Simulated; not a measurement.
# Quasi-harmonic thermodynamics of YC (hypothetical, Fm-3m)

How much does YC (hypothetical) expand with temperature? The crystal structure is hypothetical: it was made by swapping elements on a known structure type.

Calculated with an electronic-structure code; DFT PBEsol, scalar-relativistic, plane waves, PAW.

## (1) The starting structure

It takes space group Fm-3m (No. 225, cubic). The conventional cell has a = 5.090 Å, b = 5.090 Å, c = 5.090 Å, α = 90.00°, β = 90.00°, γ = 90.00°. Nearest to Y lie 6 C at 2.54 Å. C has 6 Y at 2.54 Å nearest. Farther neighbours are not listed.

## (2) Probe on a coarse mesh

A cheap single point shows whether the cell is a metal or an insulator and how far it is from rest; that sets the k-mesh and the occupations of what follows.

input.yaml

```yaml
crystal:
  lattice:
    - [0.0, 2.54487, 2.54487]
    - [2.54487, 0.0, 2.54487]
    - [2.54487, 2.54487, 0.0]
  atoms:
    - { symbol: "Y", position: [0.0, 0.0, 0.0] }
    - { symbol: C, position: [0.5, 0.5, 0.5] }
kpoints:
  mp_grid: { grid: [6, 6, 6] }
hamiltonian:
  xc: pbesol
scf:
  occupations: { method: gaussian, width: 0.1 }
output:
  forces: true
  stress: true
  eigenvalues: true
```

The run is started by

```
dft run input.yaml --threads 4 --pin off --max-ram 8192MiB --backend cpu --events-out ev --progress --plain --runs-dir out
```

Numbers of over 12 decimals in the logs are rounded to 6 here.

The program printed:

```text
Engine: dft, aarch64-unknown-linux-gnu
Pseudopotentials: kind: paw
Pseudopotential: Y, paw, valence charge 11, recommended cutoff 420 eV (normal), Y.paw
Pseudopotential: C, paw, valence charge 4, recommended cutoff 420 eV (normal), C.paw
Functional definition: PBEsol
  exchange = pbesol_x
  correlation = pbesol_c
Crystal: 2 atoms, lattice volume = 32.963 Å³
Basis set: ecut = 420 eV, 645 PW (Γ), exchange–correlation on 50×50×50 points (8 copies of the dense FFT grid, shifted against one another)
Bands: 12, of which v1, the nominal top of the filled ones, is band 8 counted from 1 (7 counted from 0)
Symmetry: 48 space group operations
Space group: Fm-3m (ITA 225), of the structure as read, at distance tolerance 3.2e-5 Å
k-points: 16 of 216
Non-local potential: Y, projectors of the file, l = 0: 3, l = 1: 2, l = 2: 2, l = 3: 1
Non-local potential: C, projectors of the file, l = 0: 2, l = 1: 2, l = 2: 1
PAW form: soft (Blöchl's): semilocal exchange-correlation on the pseudo side does not see the compensation charge
PAW frozen core: Y, regenerated for the run's functional, and the local potential with it (the file was generated under x = pbe(κ = 0.804, μ = 0.219515), c = pbe(β = 0.066725))
PAW frozen core: C, regenerated for the run's functional, and the local potential with it (the file was generated under x = pbe(κ = 0.804, μ = 0.219515), c = pbe(β = 0.066725))
PAW one-centre angular grid: Y, 590 points (default); XC on 64 Gauss nodes
PAW one-centre angular grid: C, 110 points (default); XC on 64 Gauss nodes
Initial density: superposition of atomic densities (neutral atoms: chi_scale 0, normalization atom), corrected by the library's trained network
Initial wavefunctions: pseudopotential atomic-orbital guess
Functional: x = pbesol(κ = 0.804, μ = 0.123457), c = pbesol(β = 0.046)
SCF iter   1: F=—  HF=-4041.797615 eV  |F-HF|=—  |Δ(HF+E_count)|=         —  Δρ=9.09e-3  dr2=3.73e-2  ethr=1.77e-3  ⟨swp⟩=5.2  Hψ=998  notcnv=0
preconditioner: auto → none  [insulator: Δε(μ)=0.148 eV  Ē_g=16.331 eV  σ=0.100 eV  W_gap=0.70  n_scr=8 (ndim 8)  ℏωp=23.3 eV  f_vac=0.000  D(μ)=0.66/eV (n_scr^D=0)  ε∞_Penn≈3.0]
SCF iter   2: F=—  HF=-4041.787360 eV  |F-HF|=—  |Δ(HF+E_count)|=   1.03e-2  Δρ=1.73e-3  dr2=1.34e-3  ethr=2.49e-4  ⟨swp⟩=1.4  Hψ=333  notcnv=0
SCF iter   3: F=—  HF=-4041.787053 eV  |F-HF|=—  |Δ(HF+E_count)|=   3.07e-4  Δρ=3.07e-4  dr2=1.11e-5  ethr=8.95e-6  ⟨swp⟩=2.0  Hψ=228  notcnv=0
SCF iter   4: F=—  HF=-4041.787055 eV  |F-HF|=—  |Δ(HF+E_count)|=   1.90e-6  Δρ=4.16e-5  dr2=2.38e-7  ethr=7.42e-8  ⟨swp⟩=1.2  Hψ=189  notcnv=0
iter 5 did not close the SCF: its close was put off for the readings that it lacked (scf_convergence_deferred on its scf_iter line)
SCF iter   5: F=-4041.787055 eV  HF=-4041.787055 eV  |F-HF|=2.09e-9  |Δ(HF+E_count)|=   1.13e-7  Δρ=4.76e-6  dr2=3.06e-9  ethr=1.58e-9  ⟨swp⟩=2.4  Hψ=297  notcnv=0
SCF iter   6: F=-4041.787055 eV  HF=-4041.787055 eV  |F-HF|=2.86e-11  |Δ(HF+E_count)|=   2.44e-9  Δρ=6.16e-7  dr2=4.81e-11  ethr=2.04e-11  ⟨swp⟩=2.1  Hψ=621  notcnv=0
SCF 1 converged in 6 iterations: F = -4041.787055 eV  dr2 = 4.81e-11
  greatest PAW one-centre occupation: 0.993 electrons in one spin orbital (limit 2), on the Y atom at site 0 (counted from 0), in its partial waves of l = 0
SCF converged after 6 iterations
Free energy (F): -4041.787055 eV
Harris-Foulkes:  -4041.787055 eV  (|F-HF|=2.86e-11)
Internal energy: -4041.783947 eV  (E = F + TS)
E sigma→0 (E₀):  -4041.785501 eV
Entropy (-TS):   -0.003108 eV (-1.554 meV/atom)
Fermi energy:    9.989518 eV
--- Per-component energies (eV) ---
  E_band       = -75.027239
  E_kinetic    = 389.774132
  E_local      = -571.862169  (includes V_loc(G=0)·N_el)
  E_nonlocal   = 78.240386
  E_hartree    = 173.131316
  E_xc         = -219.295721
  E_vxc        = -257.361211  (∫ρ·V_xc dr)
  E_paw        = -2867.756972  (= ΣΔE_a)
  E_vpaw       = -60.081059  (= ΣTr[D̂ρ^β])
  E_aug_tail   = 0.000010  (compensation charges beyond the density's cutoff)
  E_ewald      = -1024.184804
  E_core_change = 0.169873  (= ΣΔE_core)
  E_smearing   = -0.003108  (= −TS)
  E_closure    = -0.000000  (closes the sum)
  Σ components = -4041.787055   (vs F -4041.787055, Δ=0.00e0)
--- Forces (eV/Å), atoms counted from 1 ---
  atom   1  Y     -0.00000000     0.00000000     0.00000000
  atom   2  C      0.00000000    -0.00000000    -0.00000000
  max |Σ_I F_I| component: 2.30e-30 eV/Å
--- Stress (GPa, compression-positive) ---
       -4.243230       0.000000      -0.000000
        0.000000      -4.243230      -0.000000
       -0.000000       0.000000      -4.243230
  P = ⅓ Tr σ = -4.2432 GPa (-42.432 kbar)
--- Band table (eV; the first three rows and the last of 16) ---
  k-point 0: bands = [... 4 lower, 0.5484, 11.5315, 11.5315, 11.5315, 13.2711, 13.2711, 13.2711, 14.9444]
  k-point 1: bands = [... 4 lower, 1.0209, 9.9018, 10.5115, 10.5115, 13.7235, 13.9078, 13.9078, 16.4249]
  k-point 2: bands = [... 4 lower, 2.0868, 7.7847, 9.3676, 9.3676, 14.6491, 15.3383, 15.3383, 18.2508]
  k-point 15: bands = [... 4 lower, 1.8535, 9.1966, 9.3919, 9.4893, 13.0981, 16.0381, 17.6034, 17.6258]
```

The job ended after 0.79 s (4 threads of Arm Neoverse V2, shared host; peak memory 0.27 GiB).

Reading the cycles: dr2 is the Hartree energy of the density residual (eV), the measure of convergence; HF is the Harris–Foulkes estimate of the energy, which meets the free energy F at convergence.

Numbers from this step:

| Property | Result |
| --- | --- |
| pressure | -4.243 GPa |
| volume per atom | 16.48 Å³ |
| gap on the k-mesh | 0 eV |

The start is under -4.2 GPa at this level and looks like a metal on this mesh.

## (3) Finding the static equilibrium

The vibrations must be taken about the equilibrium of this functional, not about the starting cell, so the structure is relaxed.

input.yaml: that of step 2 with these lines changed.

```diff
@@ -9,3 +9,3 @@
 kpoints:
-  mp_grid: { grid: [6, 6, 6] }
+  mp_grid: { grid: [14, 14, 14] }
 hamiltonian:
@@ -18 +18,6 @@
   eigenvalues: true
+relax:
+  adjacent_minimum: "off"
+  f_tol: 0.005
+  max_steps: 80
+  cell: { stress_tol: 0.05 }
```

The program printed:

```text
[...]
Crystal: 2 atoms, lattice volume = 32.963 Å³
Basis set: ecut = 420 eV, 645 PW (Γ), exchange–correlation on 50×50×50 points (8 copies of the dense FFT grid, shifted against one another)
Bands: 12, of which v1, the nominal top of the filled ones, is band 8 counted from 1 (7 counted from 0)
Symmetry: 48 space group operations
[...]
k-points: 104 of 2744
[...]
SCF iter   1: F=—  HF=-4041.770292 eV  |F-HF|=—  |Δ(HF+E_count)|=         —  Δρ=8.25e-3  dr2=2.98e-2  ethr=1.77e-3  ⟨swp⟩=5.2  Hψ=6403  notcnv=0
[...]
SCF iter   6: F=-4041.761894 eV  HF=-4041.761894 eV  |F-HF|=7.76e-10  |Δ(HF+E_count)|=   2.04e-8  Δρ=2.55e-6  dr2=1.39e-9  ethr=4.86e-10  ⟨swp⟩=2.8  Hψ=4649  notcnv=0
SCF 1 converged in 6 iterations: F = -4041.761894 eV  dr2 = 1.39e-9
[...]
relax step   1: F+E_penalty+E_count = -4041.76189446 eV  Δ(F+E_penalty+E_count) = +0.000e0 eV  max|allowed force component| = 5.588e-30 eV/Å  Δτ_max = 0.0000 Å  P = -4.233 GPa  Ω = 32.963 Å³  (6 SCF iters, dr2 threshold 1.00e-7 eV, accepted)
Crystal: 2 atoms, lattice volume = 30.374 Å³
Basis set: ecut = 420 eV, 609 PW (Γ), exchange–correlation on 50×50×50 points (8 copies of the dense FFT grid, shifted against one another)
[...]
iter 1 solved again at ethr=1.30e-4 eV; its pass at ethr=3.10e-3 eV (dr2=1.96e-2 eV) is discarded
[...]
SCF iter   6: F=-4041.747148 eV  HF=-4041.747148 eV  |F-HF|=3.32e-11  |Δ(HF+E_count)|=  3.68e-10  Δρ=3.80e-7  dr2=4.32e-11  ethr=8.72e-12  ⟨swp⟩=1.0  Hψ=3276  notcnv=0
SCF 2 converged in 6 iterations: F = -4041.747148 eV  dr2 = 4.32e-11
relax step   2: F+E_penalty+E_count = -4041.74714773 eV  Δ(F+E_penalty+E_count) = +1.475e-2 eV  max|allowed force component| = 9.532e-31 eV/Å  Δτ_max = 0.0000 Å  P = +7.127 GPa  Ω = 30.374 Å³  energy of the carried Pulay correction = +2.463e-3 eV  (6 SCF iters, dr2 threshold 2.00e-7 eV, rejected (line search))
Crystal: 2 atoms, lattice volume = 31.948 Å³
[...]
SCF iter   6: F=-4041.777575 eV  HF=-4041.777575 eV  |F-HF|=0.00e0  |Δ(HF+E_count)|=  1.27e-11  Δρ=7.64e-8  dr2=1.59e-12  ethr=1.00e-12  ⟨swp⟩=5.2  Hψ=4356  notcnv=0
SCF 3 converged in 6 iterations: F = -4041.777575 eV  dr2 = 1.59e-12
relax step   3: F+E_penalty+E_count = -4041.77757544 eV  Δ(F+E_penalty+E_count) = -1.568e-2 eV  max|allowed force component| = 1.643e-29 eV/Å  Δτ_max = 0.0000 Å  P = -0.318 GPa  Ω = 31.948 Å³  energy of the carried Pulay correction = +9.419e-4 eV  (6 SCF iters, accepted)
[...]
relax step   4: F+E_penalty+E_count = -4041.77772615 eV  Δ(F+E_penalty+E_count) = -1.507e-4 eV  max|allowed force component| = 2.021e-30 eV/Å  Δτ_max = 0.0000 Å  P = +0.016 GPa  Ω = 31.868 Å³  energy of the carried Pulay correction = +1.017e-3 eV  (6 SCF iters, dr2 threshold 2.00e-7 eV, accepted)
Basis set: ecut = 420 eV, 609 PW (Γ), exchange–correlation on 48×48×48 points (8 copies of the dense FFT grid, shifted against one another)
[...]
SCF iter   8: F=-4041.776885 eV  HF=-4041.776885 eV  |F-HF|=4.55e-13  |Δ(HF+E_count)|=    0.00e0  Δρ=2.24e-10  dr2=1.43e-17  ethr=1.00e-12  ⟨swp⟩=2.0  Hψ=3316  notcnv=0
SCF 5 converged in 8 iterations: F = -4041.776885 eV  dr2 = 1.43e-17
relax step   5: F+E_penalty+E_count = -4041.77688479 eV  Δ(F+E_penalty+E_count) = +8.414e-4 eV  max|allowed force component| = 2.671e-30 eV/Å  Δτ_max = 0.0000 Å  P = -0.026 GPa  Ω = 31.868 Å³  stress off target by 2.56e-2 GPa  SCF on the basis re-selected at this cell (its energy is not comparable with the rows above)  (8 SCF iters)
basis re-selected at this cell: Δ(F+E_penalty+E_count) = +8.414e-4 eV, ΔP = -0.042 GPa vs the last step (what re-selecting the basis moved, of the pressure what is left beyond the Pulay correction that the steps carried, after the strain that the cell walked since its last selection, with what the two solves' SCF thresholds leave and, on support functions, any second-order correction that the steps lacked; it is no measure of the basis error at this ecutwfc). The dense FFT grid was sized anew with the basis: this SCF ran on 24×24×24 points, the steps before it on 25×25×25, so part of this shift can come from that change (see relax.cell in the input reference). [rest of the remark cut]
SCF converged after 8 iterations
Free energy (F): -4041.776885 eV
[...]
Internal energy: -4041.770244 eV  (E = F + TS)
E sigma→0 (E₀):  -4041.773564 eV
Entropy (-TS):   -0.006641 eV (-3.321 meV/atom)
Fermi energy:    10.397422 eV
[...]
--- Stress (GPa, compression-positive) ---
       -0.025611      -0.000000      -0.000000
       -0.000000      -0.025611      -0.000000
       -0.000000      -0.000000      -0.025611
  P = ⅓ Tr σ = -0.0256 GPa (-0.256 kbar)
--- Band table (eV; the first three rows and the last of 104) ---
  k-point 0: bands = [... 4 lower, 0.9106, 12.0089, 12.0089, 12.0089, 13.7450, 13.7450, 13.7450, 15.4958]
  k-point 1: bands = [... 4 lower, 1.0089, 11.5750, 11.7288, 11.7288, 13.8925, 13.8925, 13.9041, 15.8438]
  k-point 2: bands = [... 4 lower, 1.2884, 10.6759, 11.1488, 11.1488, 14.1451, 14.2513, 14.2513, 16.6976]
  k-point 103: bands = [... 4 lower, 2.3639, 9.4651, 9.6869, 9.7833, 14.4416, 15.7759, 18.3089, 18.6256]
--- Relaxed structure (4 steps of the walk, 3 accepted, 1 SCFs on fresh bases) ---
  F+E_penalty+E_count = -4041.77688479 eV   max|allowed force component| = 2.671e-30 eV/Å   (the final SCF, on the basis selected at the relaxed cell)
  cell:  # Å, volume = 31.8684 Å³
    - [0, 2.516384, 2.516384]
    - [2.516384, 0, 2.516384]
    - [2.516384, 2.516384, 0]
  atoms:
    - { symbol: Y, position: [0, 0, 0] }
    - { symbol: C, position: [0.5, 0.5, 0.5] }
```

Elapsed: 3.1 s, on 4 threads; peak memory 0.35 GiB; 11 s of CPU time.

The steps of the relaxation:

| step | energy less that of the first step (eV) | largest force component (eV/Å) | pressure (GPa) | volume (Å³) |
| --- | --- | --- | --- | --- |
| 1 | 0.0000 | 0.0000 | -4.23 | 32.96 |
| 2 | 0.0147 | 0.0000 | 7.13 | 30.37 |
| 3 | -0.0157 | 0.0000 | -0.32 | 31.95 |
| 4 | -0.0158 | 0.0000 | 0.02 | 31.87 |
| 5* | -0.0150 | 0.0000 | -0.03 | 31.87 |

Relaxation steps marked * repeat the geometry before them on a plane-wave basis chosen anew for their cell, so energy and pressure can jump there. Relaxation step 2 was tried and not accepted.

The run keeps the 48 symmetry operations that it works with, so distortions that break them were not tested.

| conventional cell, symmetrised | before | after | change |
| --- | --- | --- | --- |
| a (Å) | 5.090 | 5.033 | -1.1 % |
| b (Å) | 5.090 | 5.033 | -1.1 % |
| c (Å) | 5.090 | 5.033 | -1.1 % |
| volume (Å³/atom) | 16.48 | 15.93 | -3.3 % |

The relaxed structure:

```
Y C
1.0
     0.00000    2.51638    2.51638
     2.51638    0.00000    2.51638
     2.51638    2.51638    0.00000
Y C
1 1
Cartesian
  0.0000 0.0000 0.0000
  2.5164 2.5164 2.5164
```

Numbers from this step:

```
pressure        : -0.02561 GPa
volume per atom : 15.93 Å³
```

The relaxation ends with a pressure of -0.03 GPa.

## (4) Relaxing to small residual forces and stress

The thresholds are tightened for a last relaxation ahead of the phonons, and where mesh or smearing change with them the cell follows.

input.yaml

```yaml
crystal:
  lattice:
    - [0.0, 2.5163843632, 2.5163843632]
    - [2.5163843632, 0.0, 2.5163843632]
    - [2.5163843632, 2.5163843632, 0.0]
  atoms:
    - { symbol: "Y", position: [0.0, 0.0, 0.0] }
    - { symbol: C, position: [0.5, 0.5, 0.5] }
kpoints:
  mp_grid: { grid: [16, 16, 16] }
hamiltonian:
  xc: pbesol
scf:
  occupations: { method: methfessel_paxton, width: 0.15 }
output:
  forces: true
  stress: true
  eigenvalues: true
relax:
  adjacent_minimum: "off"
  f_tol: 0.001
  max_steps: 60
  cell: { stress_tol: 0.01 }
```

The program printed:

```text
[...]
Crystal: 2 atoms, lattice volume = 31.868 Å³
Basis set: ecut = 420 eV, 609 PW (Γ), exchange–correlation on 48×48×48 points (8 copies of the dense FFT grid, shifted against one another)
Bands: 12, of which v1, the nominal top of the filled ones, is band 8 counted from 1 (7 counted from 0)
Symmetry: 48 space group operations
[...]
k-points: 145 of 4096
[...]
k-point 144: bands = [... 4 lower, 2.3898, 9.3778, 9.7171, 9.7171, 15.1067, 15.1067, 18.3098, 18.7729]
--- Relaxed structure (1 steps of the walk, 1 accepted, 1 SCFs on fresh bases) ---
[...]
cell:  # Å, volume = 31.8684 Å³
    - [0.0, 2.5163843632, 2.5163843632]
    - [2.5163843632, 0.0, 2.5163843632]
    - [2.5163843632, 2.5163843632, 0.0]
  atoms:
    - { symbol: Y, position: [0.0, 0.0, 0.0] }
    - { symbol: C, position: [0.500000, 0.500000, 0.500000] }
[key lines of the parts left out:]
SCF converged after 5 iterations
Free energy (F): -4041.771098 eV
Fermi energy:    10.384583 eV
P = ⅓ Tr σ = -0.0059 GPa (-0.059 kbar)
```

It took 1.6 s on 4 threads; peak memory 0.36 GiB.

Little changed from the start: no atom moved by 0.005 Å and no cell edge by 0.1 %.

This step gave:

| Quantity | Value |
| --- | --- |
| pressure | -0.005940 GPa |

The residual pressure is -0.0059 GPa, small enough for phonons.

[end of part 1 of 4]

[Logs are printed without paths, hosts, clocks, repeated set-up lines and the standing remarks that a program may print on its own settings, such as how far it seeks lower states.]

[Hosts, paths, dates, database ids (printed as entryN), source tags and the programs' standing remarks are cut or masked in the printed files.]

[A step with changed settings may run another functional than the one named; its input shows which.]
